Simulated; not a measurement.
# A ladder of settings on glassy CaAl2SiO6 (120 atoms), part 2 of 4

One fixed geometry of glassy CaAl2SiO6 (120 atoms) is solved on a ladder of settings. A setting counts as converged where the r.m.s. difference of forces stays under 1 % of the r.m.s. force.

Kohn-Sham DFT, PBE, PAW (set soft_2), plane waves.

The cell: 24 Al, 12 Ca, 72 O and 12 Si. The quench rate of 20 K/ps is many orders above laboratory rates. The starting topology of bonds comes from the classical model. Only the Γ point is sampled, in a cell whose shortest periodic width is 11 Å.

So far. Step 3 (Functional PBEsol): Forces differ from the reference by 35 meV/Å r.m.s., 2.8 % of their size; the pressure by -3.7 GPa and the gap by -0.11 eV. Step 4 (Cutoff 500 eV): Forces differ from the reference by 0.66 meV/Å r.m.s., 0.052 % of their size, well within a tolerance of 1 %; the energy by -3.0 meV/atom.

**5. Cutoff 350 eV**

A lower cutoff means fewer plane waves; the question is what that does to the forces. It goes from 420 to 350 eV.

Contents of input.yaml:

```yaml
crystal:
  lattice:
    - [11.24782, 0.0, 0.0]
    - [0.0, 11.24782, 0.0]
    - [0.0, 0.0, 11.24782]
  atoms:
    [... the 120 atom lines of step 2 ...]
kpoints:
  mp_grid: { grid: [1, 1, 1] }
hamiltonian:
  xc: pbe
scf:
  occupations: { method: fixed }
output:
  forces: true
  stress: true
  populations: true
  dos:
    method: { smearing: { sigma: 0.1 } }
    de: 0.1
    projected: { site_lists: { Al: [Al], Ca: [Ca], O: [O], Si: [Si] } }
  eigenvalues: true
basis:
  ecutwfc: "350 eV"
```

On the command line:

```bash
$ dft run input.yaml --threads 8 --pin off --max-ram 15872MiB --backend cpu --events-out ev --progress --plain --runs-dir out
```

Log:

```text
Warning: basis.ecutwfc = 350 eV is below the records' recommended 420 eV, and the density's cutoff is lower with it unless basis.ecutrho_ratio is high enough to keep the records' density cutoff: compare with a run at a higher cutoff
[...]
Crystal: 120 atoms, lattice volume = 1423.001 Å³
Basis set: ecut = 350 eV, 21247 PW (Γ), exchange–correlation on 144×144×144 points (8 copies of the dense FFT grid, shifted against one another)
Bands: 456, of which v1, the nominal top of the filled ones, is band 336 counted from 1 (335 counted from 0)
Symmetry: 1 space group operations
[...]
k-points: 1
[...]
SCF iter   1: F=—  HF=-83337.373944 eV  |F-HF|=—  |Δ(HF+E_count)|=         —  Δρ=5.51e-3  dr2=1.79e-1  ethr=1.77e-3  ⟨swp⟩=6.0  Hψ=1618  notcnv=0  defer=118
[...]
SCF iter   9: F=—  HF=-83337.447065 eV  |F-HF|=—  |Δ(HF+E_count)|=   5.33e-7  Δρ=3.36e-6  dr2=1.44e-7  ethr=1.15e-10  ⟨swp⟩=2.0  Hψ=565  notcnv=0  defer=117
SCF iter  10: F=-83337.447065 eV  HF=-83337.447065 eV  |F-HF|=9.15e-9  |Δ(HF+E_count)|=   3.96e-8  Δρ=1.27e-6  dr2=2.18e-8  ethr=1.49e-11  ⟨swp⟩=19.0  Hψ=3306  notcnv=0
SCF 1 converged in 10 iterations: F = -83337.447065 eV  dr2 = 2.18e-8
[...]
SCF converged after 10 iterations
Free energy (F): -83337.447065 eV
[...]
Internal energy: -83337.447065 eV  (E = F + TS)
E sigma→0 (E₀):  -83337.447065 eV
Fermi energy:    5.925660 eV
[...]
Σ components = -83337.447065   (vs F -83337.447065, Δ=0.00e0)
--- Forces (eV/Å), atoms counted from 1 ---
  atom   1  Al    -1.81208027    -0.33451286     0.42044781
  atom   2  Al     0.04807259     0.05945149     1.38339470
  atom   3  Al     1.10024949     0.23081776    -1.79908805
  atom   4  Al    -1.77346280    -0.71963578    -1.34922918
[...]
atom 120  Si    -0.18996357    -0.96728010     0.96521166
  max |Σ_I F_I| component: 1.39e-4 eV/Å
--- Stress (GPa, compression-positive) ---
        9.189147       2.279152       0.898720
        2.279142       7.719829      -0.848996
        0.898710      -0.848994       9.446372
  P = ⅓ Tr σ = 8.7851 GPa (87.851 kbar)
--- Band table (eV) ---
[...]
--- Löwdin populations: 120 sites ---
  site symbol       q [e]
     0     Al      1.6395
     1     Al      1.6960
     2     Al      1.8139
[...]
119     Si      2.2865
  spilling = 0.011641 (of n_electrons = 672.000000)
```

Wall time 11 s (8 threads of Intel Xeon Platinum 8259CL at 2.50GHz (Skylake/Cascade Lake), shared host); peak memory 1.8 GiB; 73 s of CPU time.

The program notes that the cutoff lies under the one recommended for these potentials.

Forces differ from the reference by 8.1 meV/Å r.m.s., 0.64 % of their size, within a tolerance of 1 %; the energy by +51 meV/atom, the pressure by -0.083 GPa and the gap by -0.0092 eV.

**6. Functional HSE06**

HSE06 mixes in a quarter of exact exchange at short range, which counters self-interaction, at a higher cost.

This step: Kohn-Sham DFT, HSE06, PAW (set soft_2), plane waves.

input.yaml, the sections that differ from step 5:

```yaml
hamiltonian:
  xc: hse06
output:
  forces: true
  stress: true
  populations: true
  dos:
    method: { smearing: { sigma: 0.08 } }
    de: 0.1
    projected: { site_lists: { Al: [Al], Ca: [Ca], O: [O], Si: [Si] } }
  eigenvalues: true
# crystal, kpoints, scf: as in step 5
# basis: removed
```

Log:

```text
Warning: output.stress: scf.convergence.dr2_threshold = 1e-7 eV (the SCF's general default) is looser than the 1.6e-9 eV advised for a printed stress (1e-10 eV for each atom of the cell: 120, of which 16 are counted). What an SCF threshold leaves in a stress goes as its square root, and in the free energy as the threshold itself, and one threshold admits the most on a small cell: [...]
Warning: output.stress: scf.exx.energy_threshold = 1e-6 eV is looser than the 1.6e-7 eV advised for a stress under a hybrid functional (1e-8 eV for each atom of the cell: 120, of which 16 are counted). Every SCF of the exchange loop can meet its threshold on dr2 while the loop round them stops early: [...]
exact exchange: scf.exx.singularity resolves to wigner_seitz, which cuts the screened interaction at the faces of the exchange supercell's Wigner-Seitz cell, so that each pair interacts once, at the shortest of its separations (the periodic images that this leaves out come, [...]
[...]
davidson cushion auto → on  (no smearing: the cushion is to keep the highest requested band from converging to the state above it; pin scf.eigensolver.cushion to override)
Crystal: 120 atoms, lattice volume = 1423.001 Å³
Basis set: ecut = 420 eV, 27825 PW (Γ), exchange–correlation on 160×160×160 points (8 copies of the dense FFT grid, shifted against one another)
Bands: 456, of which v1, the nominal top of the filled ones, is band 336 counted from 1 (335 counted from 0)
Symmetry: 1 space group operations
[...]
k-points: 1
[...]
SCF iter   1: F=—  HF=-83343.448475 eV  |F-HF|=—  |Δ(HF+E_count)|=         —  Δρ=2.43e-3  dr2=1.28e-1  ethr=1.77e-3  ⟨swp⟩=10.0  Hψ=2892  notcnv=0
[...]
SCF iter   4: F=-83343.453617 eV  HF=-83343.453720 eV  |F-HF|=1.03e-4  |Δ(HF+E_count)|=   3.96e-3  Δρ=2.83e-4  dr2=8.00e-4  ethr=4.44e-7  ⟨swp⟩=4.0  Hψ=1349  notcnv=0
SCF 1 stopped early in 4 iterations: F = -83343.453617 eV  dr2 = 8.00e-4
[...]
Exchange kernel: α = 0.2500, screened, ω = 0.2079 Å⁻¹, Wigner–Seitz truncation, v(0) = 956.7972 eV·Å³, q-mesh 1×1×1, nearest image of the exchange supercell L = 11.25 Å, pair-density grid 60×60×60, without the augmentation charges, whose exchange is taken in its separable form (sized by the pseudopotential files, [...]
Frozen-core exchange: fock
SCF iter   1: F=—  HF=-83363.051514 eV  |F-HF|=—  |Δ(HF+E_count)|=         —  Δρ=7.28e-3  dr2=8.32e-1  ethr=1.19e-6  ⟨swp⟩=10.0  Hψ=2752  notcnv=0
[...]
SCF iter   6: F=—  HF=-83362.969094 eV  |F-HF|=—  |Δ(HF+E_count)|=   8.14e-4  Δρ=2.73e-4  dr2=1.10e-3  ethr=3.93e-7  ⟨swp⟩=4.0  Hψ=1294  notcnv=0
SCF iter   7: F=-83362.968799 eV  HF=-83362.968816 eV  |F-HF|=1.71e-5  |Δ(HF+E_count)|=   2.78e-4  Δρ=4.57e-5  dr2=2.90e-5  ethr=1.49e-7  ⟨swp⟩=4.0  Hψ=1078  notcnv=0
SCF 2 stopped early in 7 iterations: F = -83362.968799 eV  dr2 = 2.90e-5
  Residual-converged pass: ⟨swp⟩=4.0  Hψ=1439  notcnv=0  max |occ|·‖R‖ = 4.6e-6 eV (tolerance 6.7e-6 eV)  dr2=2.81e-5  dr2_onsite=1.57e-6  max |Δocc| = 0.0e0
[...]
hybrid outer 1: dexx = +2.502e-1 eV, tail = 2.89e-4 eV
[...]
Frozen-core exchange: fock
SCF iter   1: F=—  HF=-83362.965594 eV  |F-HF|=—  |Δ(HF+E_count)|=         —  Δρ=3.49e-5  dr2=1.13e-5  ethr=2.15e-7  ⟨swp⟩=7.0  Hψ=1258  notcnv=0
[...]
SCF iter   5: F=-83362.965598 eV  HF=-83362.965598 eV  |F-HF|=3.49e-10  |Δ(HF+E_count)|=   3.39e-9  Δρ=6.84e-7  dr2=5.98e-9  ethr=9.15e-12 (applied; sched 4.00e-12)  ⟨swp⟩=3.0  Hψ=1104  notcnv=0
SCF 3 converged in 5 iterations: F = -83362.965598 eV  dr2 = 5.98e-9
[...]
hybrid outer 2: dexx = +4.365e-6 eV, tail = 5.10e-8 eV, Δε = 2.46e-3 eV (about 3.43e-5 eV left of the loop's levels), ΔF = 4.65e-3 eV/Å (tail 3.14e-4)
hybrid SCF converged: 2 outer / 12 inner (+4 warm-up), last move |dexx| = 4.36e-6 eV, tail = 5.10e-8 eV
Stability not checked: this state was not tested for a lower state beside it, because the functional holds exact exchange (a hybrid, or Hartree-Fock), whose exchange loop this test does not read (fock_operator; see scf.lower_state_search)
Free energy (F): -83362.965598 eV
Frozen-core exchange: fock
[...]
Internal energy: -83362.965598 eV  (E = F + TS)
E sigma→0 (E₀):  -83362.965598 eV
Fermi energy:    4.720291 eV
[...]
Σ components = -83362.965598   (vs F -83362.965598, Δ=0.00e0)
--- Forces (eV/Å), atoms counted from 1 ---
  atom   1  Al    -1.63693242    -0.07196793     0.58460272
  atom   2  Al     0.07187355    -0.04032770     1.38359613
  atom   3  Al     0.94972636     0.09675810    -1.85743094
  atom   4  Al    -1.96760562    -0.85422422    -1.38941688
[...]
atom 120  Si    -0.09498177    -0.96346115     0.85260548
  max |Σ_I F_I| component: 4.94e-4 eV/Å
--- Stress (GPa, compression-positive) ---
        4.497681       2.307912       0.861371
        2.307905       2.957351      -1.003828
        0.861363      -1.003827       4.672919
  P = ⅓ Tr σ = 4.0427 GPa (40.427 kbar)
--- Band table (eV) ---
[...]
--- Löwdin populations: 120 sites ---
  site symbol       q [e]
     0     Al      1.5865
     1     Al      1.6472
     2     Al      1.7635
[...]
119     Si      2.2314
  spilling = 0.011582 (of n_electrons = 672.000000)
```

Elapsed: 3.1 min, on 8 threads; peak memory 5.6 GiB.

The program notes that the exchange threshold is loose for the stress and the SCF threshold is loose for the stress.

Forces differ from the reference by 152 meV/Å r.m.s., 12 % of their size; the pressure by -4.8 GPa and the gap by +1.6 eV. It took 3.1 min and 16 cycles; the reference's time can't be set against it, since the two runs asked for unlike analyses.

Numbers from this run:

```yaml
free_energy: -83362.9656 eV
free_energy_per_atom: -694.6914 eV/atom
scf_cycles: 16
pressure: 4.043 GPa
r_m_s_force_component: 1.202 eV/Å
longest_force: 7.383 eV/Å
fermi_energy: 4.72 eV
spacing_of_highest_filled_and_lowest_empty_level: 5.099 eV
spilling_of_the_projection: 0.01158
```

Length of the force by element and coordination:

```
element  coordination  atoms  mean length of the force (eV/Å)  spread  least   most
     Al           all     24                             1.94   0.762  0.541   3.45
     Al             4     16                             1.99   0.836  0.541   3.45
     Al             5      7                             1.96   0.507   1.05   2.73
     Al             6      1                            0.988       0  0.988  0.988
     Ca           all     12                            0.731   0.338  0.331   1.50
     Ca             5      2                            0.396  0.0579  0.338  0.454
     Ca             6      6                            0.652   0.249  0.331  0.989
     Ca             7      4                             1.02   0.319  0.606   1.50
      O           all     72                             1.64    1.12  0.252   7.38
      O             2      8                             1.93    1.08  0.886   4.44
      O             3     46                             1.52   0.848  0.308   4.61
      O             4     17                             1.84    1.64  0.252   7.38
      O             5      1                             1.08       0   1.08   1.08
     Si           all     12                             2.82    1.57   1.29   6.82
```

Löwdin charges by element and coordination (they lack the spilled electrons, 0.065 e an atom on average):

```
element  coordination  atoms  mean charge (e)  spread  least    most
     Al           all     24             1.34  0.0487   1.23    1.41
     Al             4     16             1.34  0.0559   1.23    1.41
     Al             5      7             1.34  0.0309   1.28    1.36
     Al             6      1             1.33       0   1.33    1.33
     Ca           all     12             1.81  0.0139   1.78    1.82
     Ca             5      2             1.81  0.0011   1.81    1.81
     Ca             6      6             1.80  0.0172   1.78    1.82
     Ca             7      4             1.81  0.0114   1.79    1.82
      O           all     72           -0.931  0.0776  -1.18  -0.771
      O             2      8           -0.896  0.0566  -1.02  -0.834
      O             3     46           -0.917  0.0673  -1.10  -0.771
      O             4     17           -0.981  0.0877  -1.18  -0.840
      O             5      1            -1.02       0  -1.02   -1.02
     Si           all     12             1.75  0.0386   1.69    1.83
```

Density of states as counts of states in windows of 1 eV (from the Fermi level), total and the larger projections:

```
from (eV)  to (eV)  total   O p
      -14      -11    0.0   0.0
      -11      -10    1.9   1.3
      -10       -9    4.1   2.8
       -9       -8   13.8   9.9
       -8       -7   12.9   9.8
       -7       -6   33.3  25.9
       -6       -5   44.0  35.1
       -5       -4   61.1  51.6
       -4       -3   70.5  63.0
       -3       -2   78.0  72.5
       -2       -1   71.1  67.5
       -1        0   39.4  37.6
        0        1    1.9   1.8
        1        4    0.0   0.0
        4        5    0.1   0.0
```

The curve was stored every 0.100 eV, coarse against its broadening of 0.08 eV, so these counts are rough.

With fixed occupations the program's Fermi level is the highest filled level; weight inside the gap is the broadening of levels at its edges.

Between -26 and -14 eV lie 216 more states.

The levels nearest the highest filled one (over half full), pooled over k-points and spins:

```
level less the highest filled one (eV)  occupation
                                -0.297           2
                                -0.213           2
                                -0.131           2
                               -0.0705           2
                               -0.0564           2
                                     0           2
                                  5.10           0
                                  6.13           0
                                  6.25           0
                                  6.38           0
                                  6.57           0
                                  6.73           0
```

**7. Dispersion D3(BJ)+ATM**

Semilocal functionals miss long-range dispersion, so a term for it is added. Such a term doesn't depend on the density, so the levels stay.

This step: Kohn-Sham DFT, PBE+D3(BJ) with three-body term, PAW (set soft_2), plane waves.

input.yaml, as its differences from that of step 6:

```diff
@@ -10,3 +10,4 @@
 hamiltonian:
-  xc: hse06
+  xc: pbe
+  dispersion: d3bjatm
 scf:
@@ -16,3 +17,3 @@
   stress: true
-  populations: true
+  populations: intrinsic
   dos:
```

Log:

```text
[...]
Crystal: 120 atoms, lattice volume = 1423.001 Å³
Basis set: ecut = 420 eV, 27825 PW (Γ), exchange–correlation on 160×160×160 points (8 copies of the dense FFT grid, shifted against one another)
Bands: 456, of which v1, the nominal top of the filled ones, is band 336 counted from 1 (335 counted from 0)
Symmetry: 1 space group operations
[...]
k-points: 1
[...]
SCF iter   1: F=—  HF=-83365.079044 eV  |F-HF|=—  |Δ(HF+E_count)|=         —  Δρ=2.35e-3  dr2=1.26e-1  ethr=1.77e-3  ⟨swp⟩=6.0  Hψ=1618  notcnv=0  defer=118
[...]
SCF iter   8: F=—  HF=-83365.089624 eV  |F-HF|=—  |Δ(HF+E_count)|=   1.79e-6  Δρ=9.54e-6  dr2=1.06e-6  ethr=3.38e-10  ⟨swp⟩=2.0  Hψ=612  notcnv=0  defer=117
SCF iter   9: F=-83365.089624 eV  HF=-83365.089624 eV  |F-HF|=1.73e-8  |Δ(HF+E_count)|=   2.20e-8  Δρ=2.07e-6  dr2=5.84e-8  ethr=1.49e-11  ⟨swp⟩=17.0  Hψ=3591  notcnv=0
SCF 1 converged in 9 iterations: F = -83365.089624 eV  dr2 = 5.84e-8
[...]
SCF converged after 9 iterations
Free energy (F): -83365.089624 eV
[...]
Internal energy: -83365.089624 eV  (E = F + TS)
E sigma→0 (E₀):  -83365.089624 eV
Fermi energy:    5.924998 eV
[...]
Σ components = -83365.089624   (vs F -83365.089624, Δ=0.00e0)
--- Forces (eV/Å), atoms counted from 1 ---
  atom   1  Al    -1.77962799    -0.31799597     0.43700291
  atom   2  Al     0.04500634     0.05061797     1.37875844
  atom   3  Al     1.09665042     0.22380087    -1.79341853
  atom   4  Al    -1.77384282    -0.70664826    -1.33069497
[...]
atom 120  Si    -0.18498780    -0.97273731     0.96970897
  max |Σ_I F_I| component: 1.11e-4 eV/Å
--- Stress (GPa, compression-positive) ---
        6.898065       2.271632       0.900773
        2.271622       5.447472      -0.854853
        0.900763      -0.854851       7.170158
  P = ⅓ Tr σ = 6.5052 GPa (65.052 kbar)
--- Band table (eV) ---
[...]
--- intrinsic populations: 120 sites ---
  site symbol       q [e]
     0     Al      1.6547
     1     Al      1.7091
     2     Al      1.8304
[...]
119     Si      2.3068
  spilling = 0.000000 (of n_electrons = 672.000000)
```

Elapsed: 13 s, on 8 threads; peak memory 2.2 GiB.

Forces differ from the reference by 5.7 meV/Å r.m.s., 0.46 % of their size; the pressure by -2.4 GPa.

**8. Norm-conserving potentials (1240 eV)**

Another set of potentials is tried, to see how much of the result hangs on them. Both sets freeze the same number of core electrons. Besides, the cutoff goes from 420 to 1240 eV.

This step: Kohn-Sham DFT, PBE, norm-conserving pseudopotentials, plane waves.

input.yaml, the sections that differ from step 7:

```yaml
hamiltonian:
  xc: pbe
  pseudopotentials: { kind: nc }
output:
  forces: true
  stress: true
  populations: true
  dos:
    method: { smearing: { sigma: 0.1 } }
    de: 0.1
    projected: { site_lists: { Al: [Al], Ca: [Ca], O: [O], Si: [Si] } }
  eigenvalues: true
# crystal, kpoints, scf: as in step 7
```

Log:

```text
[...]
Crystal: 120 atoms, lattice volume = 1423.001 Å³
Basis set: ecut = 1240 eV, 140905 PW (Γ), exchange–correlation on 270×270×270 points (8 copies of the dense FFT grid, shifted against one another)
Bands: 456, of which v1, the nominal top of the filled ones, is band 336 counted from 1 (335 counted from 0)
Symmetry: 1 space group operations
[...]
k-points: 1
[...]
SCF iter   1: F=—  HF=-51685.272394 eV  |F-HF|=—  |Δ(HF+E_count)|=         —  Δρ=1.06e-1  dr2=1.94e2  ethr=3.10e-3  ⟨swp⟩=11.0  Hψ=2253  notcnv=0  defer=117
[...]
SCF iter  12: F=—  HF=-51618.385950 eV  |F-HF|=—  |Δ(HF+E_count)|=   1.41e-6  Δρ=3.62e-6  dr2=1.83e-7  ethr=1.80e-10  ⟨swp⟩=2.0  Hψ=668  notcnv=0  defer=118
SCF iter  13: F=-51618.385950 eV  HF=-51618.385951 eV  |F-HF|=5.11e-8  |Δ(HF+E_count)|=   1.70e-7  Δρ=2.90e-6  dr2=8.64e-8  ethr=1.49e-11  ⟨swp⟩=24.0  Hψ=4440  notcnv=0
SCF 1 converged in 13 iterations: F = -51618.385950 eV  dr2 = 8.64e-8
SCF converged after 13 iterations
Free energy (F): -51618.385950 eV
[...]
Internal energy: -51618.385950 eV  (E = F + TS)
E sigma→0 (E₀):  -51618.385950 eV
Fermi energy:    5.933056 eV
[...]
Σ components = -51618.385950   (vs F -51618.385950, Δ=0.00e0)
--- Forces (eV/Å), atoms counted from 1 ---
  atom   1  Al    -1.82820961    -0.34770101     0.42501459
  atom   2  Al     0.04811151     0.06125758     1.35703102
  atom   3  Al     1.10038188     0.24049000    -1.78739182
  atom   4  Al    -1.76668808    -0.71595594    -1.32972562
[...]
atom 120  Si    -0.18134545    -0.96499440     0.95592687
  max |Σ_I F_I| component: 1.19e-4 eV/Å
--- Stress (GPa, compression-positive) ---
        9.185107       2.288989       0.919670
        2.288989       7.704618      -0.856893
        0.919670      -0.856893       9.440211
  P = ⅓ Tr σ = 8.7766 GPa (87.766 kbar)
--- Band table (eV) ---
[...]
--- Löwdin populations: 120 sites ---
  site symbol       q [e]
     0     Al      1.6758
     1     Al      1.7329
     2     Al      1.8525
[...]
119     Si      2.2431
  spilling = 0.011681 (of n_electrons = 672.000000)
```

Elapsed: 60 s, on 8 threads; peak memory 7.8 GiB.

Forces differ from the reference by 15 meV/Å r.m.s., 1.2 % of their size; the pressure by -0.092 GPa and the gap by -0.0076 eV. It took 60 s and 13 cycles; the reference's time can't be set against it, since the two runs asked for unlike analyses.

[end of part 2 of 4]

[Logs are printed without paths, hosts, clocks, repeated set-up lines and the standing remarks that a program may print on its own settings, such as how far it seeks lower states.]

[Hosts, paths, dates, database ids (printed as entryN), source tags and the programs' standing remarks are cut or masked in the printed files.]
